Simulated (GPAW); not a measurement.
# O K-edge XANES of Sr2Ti2O5 (Cmmm)

How do site, polarisation and core hole shape the O K edge of Sr2Ti2O5 (Cmmm)?

Program: GPAW 26.7.0. Level of theory: X-ray absorption from dipole matrix elements to empty bands, plane-wave PAW LDA+U. Results are calculated unless marked as measured.

This is a report of a sequence of runs, with most program output left out.

## Step 1: The structure

Symmetry: Cmmm, No. 65, orthorhombic system. The conventional cell has a = 7.815 Å, b = 7.951 Å, c = 3.940 Å, α = 90.00°, β = 90.00°, γ = 90.00°. Sr has 10 O at 2.68 to 2.91 Å nearest. Ti has 5 O at 1.95 to 1.99 Å nearest. Nearest to O lie 2 Ti at 1.95 Å and 4 Sr at 2.78 Å. O has 2 Ti at 1.98 Å and 4 Sr at 2.68 to 2.91 Å nearest. O has 2 Ti at 1.99 Å and 4 Sr at 2.77 Å nearest. Farther neighbours and most contacts between anions are not listed.

As a file:

```
Sr Ti O
1.0
     3.90773   -3.97534    0.00000
     3.90773    3.97534    0.00000
     0.00000    0.00000    3.94004
Sr Ti O
2 2 5
Direct
  0.24650 0.75350 0.00000
  0.75350 0.24650 0.00000
  0.24960 0.24960 0.50000
  0.75040 0.75040 0.50000
  0.00000 0.00000 0.50000
  0.27480 0.27480 0.00000
  0.72520 0.72520 0.00000
  0.50000 0.00000 0.50000
  0.00000 0.50000 0.50000
```

## Step 2: Ground state of the crystal

The ground state comes first: it tells whether the system has a gap, which decides how the excited electron is treated.

The input, scf.py:

```python
import numpy as np
from ase import Atoms
from ase.parallel import parprint, paropen
from gpaw import GPAW, PW, FermiDirac, Mixer, MixerDif, setup_paths
from gpaw.test import gen
setup_paths.insert(0, '.')
gen('O', name='nch1s', xcname='LDA', corehole=(1, 0, 0), write_xml=True)
from gpaw.mpi import world
world.barrier()

atoms = Atoms('Sr2Ti2O5',
    cell=[[3.90773, -3.975337, 0],
     [3.90773, 3.975337, 0],
     [0, 0, 3.940037]],
    scaled_positions=[[0.246496, 0.753504, 0],
     [0.753504, 0.246496, 0],
     [0.249601, 0.249601, 0.5],
     [0.750399, 0.750399, 0.5],
     [0, 0, 0.5],
     [0.274803, 0.274803, 0],
     [0.725197, 0.725197, 0],
     [0.5, 0, 0.5],
     [0, 0.5, 0.5]],
    pbc=True)
atoms.calc = calc = GPAW(legacy_gpaw=True, mode=PW(500, force_complex_dtype=True), xc='LDA', setups={'Ti': ':d,3', 4: 'nch1s'},
    kpts={'size': (5, 5, 6), 'gamma': True}, occupations=FermiDirac(0.05),
    charge=0, mixer=Mixer(0.05, 8, 50), maxiter=150,
    convergence={'density': 0.0001, 'eigenstates': 1e-6}, txt='scf.txt')
energy = atoms.get_potential_energy() + calc.get_reference_energy()
ef = calc.get_fermi_level()
out = dict(energy=energy, fermi=ef, forces=atoms.get_forces().tolist())
parprint(f'all-electron energy {energy:.4f} eV, Fermi level {ef:.4f} eV')
ev = np.array([[calc.get_eigenvalues(k, s) for k in range(len(calc.get_ibz_k_points()))] for s in range(calc.get_number_of_spins())])
out['homo'], out['lumo'], out['counts'] = ev[ev < ef].max(), ev[ev > ef].min(), sorted(set((ev < ef).sum((0, 2)).tolist()))
out['filled'] = (ev[:, 0] < ef).sum(1).tolist()
import json
with paropen('out.json', 'w') as f:
    json.dump(out, f)
```

Run with:

```
> OMP_NUM_THREADS=1 mpirun -n 4 gpaw python scf.py
```

It took 60 s on 4 MPI ranks of Intel Xeon Platinum 8488C (Sapphire Rapids), shared host; peak memory 0.25 GiB; 3.9 min of CPU time.

The mesh shows no gap, so the system is treated as a metal and the core electron is put at the Fermi level (neutral cell).

## Step 3: Spectrum without a core hole, O atom 5

This cheap baseline ignores the attraction of the hole: it shows the absorber's empty states as they are in the ground state. The data set with a hole of occupation 0 only carries the core orbital.

The absorber has 2 Ti at 1.95 Å (linear, site symmetry mmm).

The input, xas.py:

```python
import numpy as np
from ase import Atoms
from ase.parallel import parprint, paropen
from gpaw import GPAW, PW, FermiDirac, Mixer, MixerDif, setup_paths
from gpaw.test import gen
setup_paths.insert(0, '.')
gen('O', name='nch1s', xcname='LDA', corehole=(1, 0, 0), write_xml=True)
from gpaw.mpi import world
world.barrier()

atoms = Atoms('Sr2Ti2O5',
    cell=[[3.90773, -3.975337, 0],
     [3.90773, 3.975337, 0],
     [0, 0, 3.940037]],
    scaled_positions=[[0.246496, 0.753504, 0],
     [0.753504, 0.246496, 0],
     [0.249601, 0.249601, 0.5],
     [0.750399, 0.750399, 0.5],
     [0, 0, 0.5],
     [0.274803, 0.274803, 0],
     [0.725197, 0.725197, 0],
     [0.5, 0, 0.5],
     [0, 0.5, 0.5]],
    pbc=True)
atoms.calc = calc = GPAW(legacy_gpaw=True, mode=PW(500, force_complex_dtype=True), xc='LDA', setups={'Ti': ':d,3', 4: 'nch1s'},
    kpts={'size': (6, 6, 9), 'gamma': True}, occupations=FermiDirac(0.1),
    charge=0, mixer=Mixer(0.05, 8, 50), maxiter=150,
    convergence={'density': 0.0001, 'eigenstates': 1e-6}, txt='scf.txt')
energy = atoms.get_potential_energy() + calc.get_reference_energy()
ef = calc.get_fermi_level()
out = dict(energy=energy, fermi=ef, forces=atoms.get_forces().tolist())
parprint(f'all-electron energy {energy:.4f} eV, Fermi level {ef:.4f} eV')
ev = np.array([[calc.get_eigenvalues(k, s) for k in range(len(calc.get_ibz_k_points()))] for s in range(calc.get_number_of_spins())])
out['homo'], out['lumo'], out['counts'] = ev[ev < ef].max(), ev[ev > ef].min(), sorted(set((ev < ef).sum((0, 2)).tolist()))
out['filled'] = (ev[:, 0] < ef).sum(1).tolist()

from ase.units import Ha
from gpaw.xas import dipole_matrix_elements
nb = int(calc.get_number_of_electrons() / 2) + 86
top, nb = nb, nb + 8 + nb // 12
nscf = calc.fixed_density(kpts={'size': (4, 4, 5), 'gamma': True}, nbands=nb,
    convergence={'bands': top, 'eigenstates': 5e-3}, maxiter=60, txt='nscf.txt')
cell = atoms.cell.array
ops = [cell.T @ U.T @ np.linalg.inv(cell.T) for U in nscf.wfs.kd.symmetry.op_scc]
E = np.arange(-25, 34, 0.1)
fwhm = np.interp(E, [4, 25], [0.9, 3.5])
Y, X, zero, highest = 0, 0, 1e9, 1e9
for spin in range(nscf.get_number_of_spins()):
    wfs = nscf.wfs
    mine = wfs.bd.get_slice()  # this rank's bands
    A = dipole_matrix_elements(wfs.setups[4])
    eps = np.zeros((wfs.kd.nibzkpts, nb))
    d = np.zeros((3, A.shape[1], wfs.kd.nibzkpts, nb), complex)
    for kpt in wfs.kpt_u:
        if kpt.s == spin and 4 in kpt.P_ani:
            eps[kpt.k, mine] = kpt.eps_n * Ha
            d[:, :, kpt.k, mine] = (kpt.weight * wfs.nspins / 2) ** 0.5 * np.inner(A, kpt.P_ani[4])
    world.sum(eps)
    world.sum(d)
    T = np.einsum('amkn,bmkn->abkn', d, d.conj()).real
    T = sum(np.einsum('ai,ijkn,bj->abkn', R, T, R) for R in ops) / len(ops)
    empty = eps > ef
    zero, highest = min(zero, eps[empty].min()), min(highest, eps[:, top - 1].min())
    lines = [(eps, T, empty)] if spin == 0 else lines + [(eps, T, empty)]
for eps, T, empty in lines:
    f = np.einsum('aakn->akn', T).reshape(3, -1)
    x = eps.ravel() - zero
    w = np.interp(x, E, fwhm) / 2.35482
    g = np.exp(-0.5 * ((E[:, None] - x) / w) ** 2) / (w * (2 * np.pi) ** 0.5)
    Y = Y + (f * empty.ravel()) @ g.T
    X = X + (f * ~empty.ravel()) @ g.T
out.update(E=E.round(2).tolist(), xas=Y.tolist(), xes=X.tolist(), zero=zero, valid=highest - zero, nk=len(eps), nb=nb)
for i in range(0, len(E), 10):
    parprint(f'{E[i]:7.2f}', *(f'{v:10.3e}' for v in Y[:, i]))
import json
with paropen('out.json', 'w') as f:
    json.dump(out, f)
```

Run with:

```
> OMP_NUM_THREADS=1 mpirun -n 4 gpaw python xas.py
```

Run time: 1.9 min. Hardware: 4 MPI ranks; peak memory 0.38 GiB.

The O K spectrum, O atom 5, no core hole (energy from the lowest empty level; intensity scaled to a mean of 1 over the first 20 eV; polarised curves are means over the symmetry-equivalent atoms):

```csv
E (eV),isotropic,ε ∥ x,ε ∥ y,ε ∥ z
-2.0,0.00,0.00,0.00,0.00
-1.0,0.00,0.00,0.00,0.00
0.0,0.30,0.24,0.59,0.07
1.0,1.36,0.43,1.09,2.56
2.0,1.37,1.86,1.10,1.16
3.0,1.40,2.55,0.75,0.89
4.0,1.28,1.31,1.28,1.26
5.0,1.82,1.53,1.49,2.45
6.0,1.32,1.04,1.54,1.39
7.0,0.64,0.43,0.90,0.57
8.0,0.70,0.11,1.04,0.95
9.0,0.86,0.19,1.12,1.27
10.0,0.76,0.37,0.98,0.92
11.0,1.11,1.05,1.23,1.04
12.0,1.57,2.52,1.19,1.01
13.0,1.40,2.80,0.75,0.65
14.0,0.78,1.65,0.35,0.33
15.0,0.44,0.85,0.25,0.23
16.0,0.44,0.59,0.41,0.32
17.0,0.57,0.52,0.67,0.52
18.0,0.72,0.48,0.86,0.81
19.0,0.83,0.44,1.00,1.05
20.0,0.82,0.39,1.02,1.06
21.0,0.71,0.35,0.89,0.90
22.0,0.59,0.32,0.73,0.71
23.0,0.50,0.29,0.62,0.59
24.0,0.45,0.26,0.55,0.53
25.0,0.45,0.28,0.53,0.53
26.0,0.49,0.34,0.53,0.58
27.0,0.54,0.45,0.54,0.63
28.0,0.58,0.53,0.55,0.66
29.0,0.60,0.56,0.55,0.68
30.0,0.63,0.55,0.57,0.76
31.0,0.69,0.55,0.65,0.88
32.0,0.77,0.60,0.76,0.96
```

Main maxima below 24 eV (height): 1.4 eV (1.55), 3.3 eV (1.56), 5.2 eV (1.90), 8.8 eV (0.87), 12.3 eV (1.61) and 19.5 eV (0.84). A K edge sees empty p states; the first features are O p mixed into the empty d states of the Ti neighbours, and the broad ones above probably into the cations' higher empty bands.

The same matrix elements for filled bands give the O K emission of O atom 5 (ground-state approximation; energy from the lowest empty level, largest value 1):

```csv
E (eV),emission
-24.00,0.00
-23.25,0.00
-22.50,0.00
-21.75,0.00
-21.00,0.00
-20.25,0.00
-19.50,0.00
-18.75,0.00
-18.00,0.00
-17.25,0.00
-16.50,0.00
-15.75,0.00
-15.00,0.00
-14.25,0.00
-13.50,0.00
-12.75,0.00
-12.00,0.00
-11.25,0.00
-10.50,0.00
-9.75,0.00
-9.00,0.00
-8.25,0.00
-7.50,0.05
-6.75,0.64
-6.00,0.87
-5.25,0.39
-4.50,0.40
-3.75,0.52
-3.00,0.08
-2.25,0.00
-1.50,0.00
-0.75,0.03
0.00,0.03
0.75,0.00
1.50,0.00
2.25,0.00
3.00,0.00
```

Emission maxima: -6.2 eV (1.00) and -4.0 eV (0.59).

## Step 4: Spectrum without a core hole, O atom 6

Without a hole the spectrum is the empty density of states of the right symmetry on the absorber, weighted by matrix elements. It needs only the small cell and serves as the baseline. The data set with a hole of occupation 0 only carries the core orbital.

The absorber has 2 Ti at 1.98 Å (bent, 169°, site symmetry 2mm).

xas.py, as its differences from that of step 3:

```diff
@@ -24,3 +24,3 @@
     pbc=True)
-atoms.calc = calc = GPAW(legacy_gpaw=True, mode=PW(500, force_complex_dtype=True), xc='LDA', setups={'Ti': ':d,3', 4: 'nch1s'},
+atoms.calc = calc = GPAW(legacy_gpaw=True, mode=PW(500, force_complex_dtype=True), xc='LDA', setups={'Ti': ':d,3', 5: 'nch1s'},
     kpts={'size': (6, 6, 9), 'gamma': True}, occupations=FermiDirac(0.1),
@@ -50,3 +50,3 @@
     mine = wfs.bd.get_slice()  # this rank's bands
-    A = dipole_matrix_elements(wfs.setups[4])
+    A = dipole_matrix_elements(wfs.setups[5])
     eps = np.zeros((wfs.kd.nibzkpts, nb))
@@ -54,5 +54,5 @@
     for kpt in wfs.kpt_u:
-        if kpt.s == spin and 4 in kpt.P_ani:
+        if kpt.s == spin and 5 in kpt.P_ani:
             eps[kpt.k, mine] = kpt.eps_n * Ha
-            d[:, :, kpt.k, mine] = (kpt.weight * wfs.nspins / 2) ** 0.5 * np.inner(A, kpt.P_ani[4])
+            d[:, :, kpt.k, mine] = (kpt.weight * wfs.nspins / 2) ** 0.5 * np.inner(A, kpt.P_ani[5])
     world.sum(eps)
```

It took 1.9 min on 4 MPI ranks; peak memory 0.38 GiB.

The O K spectrum, O atom 6, no core hole (energy from the lowest empty level; intensity scaled to a mean of 1 over the first 20 eV; polarised curves are means over the symmetry-equivalent atoms):

```csv
E (eV),isotropic,ε ∥ x,ε ∥ y,ε ∥ z
-2.0,0.00,0.00,0.00,0.00
-1.0,0.00,0.00,0.00,0.00
0.0,0.27,0.44,0.20,0.17
1.0,1.26,2.20,1.28,0.32
2.0,1.23,1.91,1.61,0.16
3.0,0.68,0.77,0.21,1.05
4.0,1.49,1.63,1.00,1.86
5.0,2.16,1.34,1.47,3.66
6.0,1.75,2.13,2.08,1.02
7.0,0.93,1.18,1.43,0.20
8.0,0.56,0.53,0.81,0.33
9.0,0.63,0.60,0.78,0.52
10.0,0.93,0.72,0.91,1.15
11.0,1.12,0.71,0.91,1.75
12.0,1.19,0.94,0.90,1.72
13.0,1.08,0.95,0.78,1.50
14.0,0.73,0.60,0.54,1.05
15.0,0.59,0.38,0.53,0.85
16.0,0.64,0.39,0.77,0.77
17.0,0.78,0.55,1.02,0.75
18.0,0.84,0.77,1.02,0.73
19.0,0.80,0.94,0.87,0.59
20.0,0.70,0.94,0.73,0.42
21.0,0.59,0.80,0.62,0.34
22.0,0.51,0.69,0.55,0.30
23.0,0.49,0.66,0.51,0.29
24.0,0.48,0.67,0.47,0.31
25.0,0.51,0.71,0.47,0.33
26.0,0.55,0.76,0.51,0.39
27.0,0.60,0.79,0.55,0.48
28.0,0.65,0.79,0.59,0.58
29.0,0.69,0.78,0.66,0.63
30.0,0.73,0.79,0.77,0.64
31.0,0.79,0.81,0.90,0.67
32.0,0.85,0.80,1.00,0.76
```

Main maxima below 24 eV (height): 1.5 eV (1.79), 5.1 eV (2.17), 12.2 eV (1.20) and 18.0 eV (0.84). 

The same matrix elements for filled bands give the O K emission of O atom 6 (ground-state approximation; energy from the lowest empty level, largest value 1):

```csv
E (eV),emission
-24.00,0.00
-23.25,0.00
-22.50,0.00
-21.75,0.00
-21.00,0.00
-20.25,0.00
-19.50,0.00
-18.75,0.00
-18.00,0.00
-17.25,0.00
-16.50,0.00
-15.75,0.00
-15.00,0.00
-14.25,0.00
-13.50,0.00
-12.75,0.00
-12.00,0.00
-11.25,0.00
-10.50,0.00
-9.75,0.00
-9.00,0.00
-8.25,0.00
-7.50,0.12
-6.75,0.55
-6.00,0.84
-5.25,0.95
-4.50,0.81
-3.75,0.76
-3.00,0.19
-2.25,0.01
-1.50,0.00
-0.75,0.02
0.00,0.01
0.75,0.00
1.50,0.00
2.25,0.00
3.00,0.00
```

Emission maxima: -5.6 eV (1.00) and -4.0 eV (0.87).

## Step 5: Reference energy of the supercell

The photon energy needs a difference of total energies, so the cell and mesh of the coming hole run are first run without a hole.

scf.py, as its differences from that of step 2:

```diff
@@ -10,18 +10,27 @@
 
-atoms = Atoms('Sr2Ti2O5',
-    cell=[[3.90773, -3.975337, 0],
-     [3.90773, 3.975337, 0],
-     [0, 0, 3.940037]],
-    scaled_positions=[[0.246496, 0.753504, 0],
+atoms = Atoms('Sr4Ti4O10',
+    cell=[[3.90773, -3.975337, 3.940037],
+     [3.90773, 3.975337, 3.940037],
+     [-3.90773, 3.975337, 3.940037]],
+    scaled_positions=[[0.746496, 0.753504, 0.5],
+     [0.246496, 0.753504, 0],
+     [0.253504, 0.246496, 0.5],
      [0.753504, 0.246496, 0],
-     [0.249601, 0.249601, 0.5],
-     [0.750399, 0.750399, 0.5],
+     [0.25, 0.249601, 0.000399],
+     [0.75, 0.249601, 0.500399],
+     [0.25, 0.750399, 0.499601],
+     [0.75, 0.750399, 0.999601],
+     [0.25, 0, 0.25],
+     [0.75, 0, 0.75],
+     [0, 0.274803, 0.725197],
+     [0.5, 0.274803, 0.225197],
+     [0, 0.725197, 0.274803],
+     [0.5, 0.725197, 0.774803],
+     [0.5, 0, 0],
      [0, 0, 0.5],
-     [0.274803, 0.274803, 0],
-     [0.725197, 0.725197, 0],
-     [0.5, 0, 0.5],
-     [0, 0.5, 0.5]],
+     [0, 0.5, 0],
+     [0.5, 0.5, 0.5]],
     pbc=True)
-atoms.calc = calc = GPAW(legacy_gpaw=True, mode=PW(500, force_complex_dtype=True), xc='LDA', setups={'Ti': ':d,3', 4: 'nch1s'},
-    kpts={'size': (5, 5, 6), 'gamma': True}, occupations=FermiDirac(0.05),
+atoms.calc = calc = GPAW(legacy_gpaw=True, mode=PW(500, force_complex_dtype=True), xc='LDA', setups={'Ti': ':d,3', 8: 'nch1s'},
+    kpts={'size': (3, 3, 3), 'gamma': True}, occupations=FermiDirac(0.1),
     charge=0, mixer=Mixer(0.05, 8, 50), maxiter=150,
```

Run with:

```
> OMP_NUM_THREADS=1 mpirun -n 4 gpaw python scf.py
```

The job ended after 67 s (4 MPI ranks; peak memory 0.36 GiB).

Reference energy: -458699.900 eV with the cores included.

(Part 1 of 3 ends here.)

[Logs are printed without paths, hosts, clocks, repeated set-up lines and the standing remarks that a program may print on its own settings, such as how far it seeks lower states.]

[Hosts, paths, dates, database ids (printed as entryN), source tags and the programs' standing remarks are cut or masked in the printed files.]

[Lists of maxima count a maximum above −3 eV only where it reaches 4 % of the highest in the window and stands out from its surroundings by 2 % of it (1.5 % where it reaches 55 %); shoulders and weaker maxima are passed over, and of the rest the first, up to two pre-edge ones and the few strongest are named.]
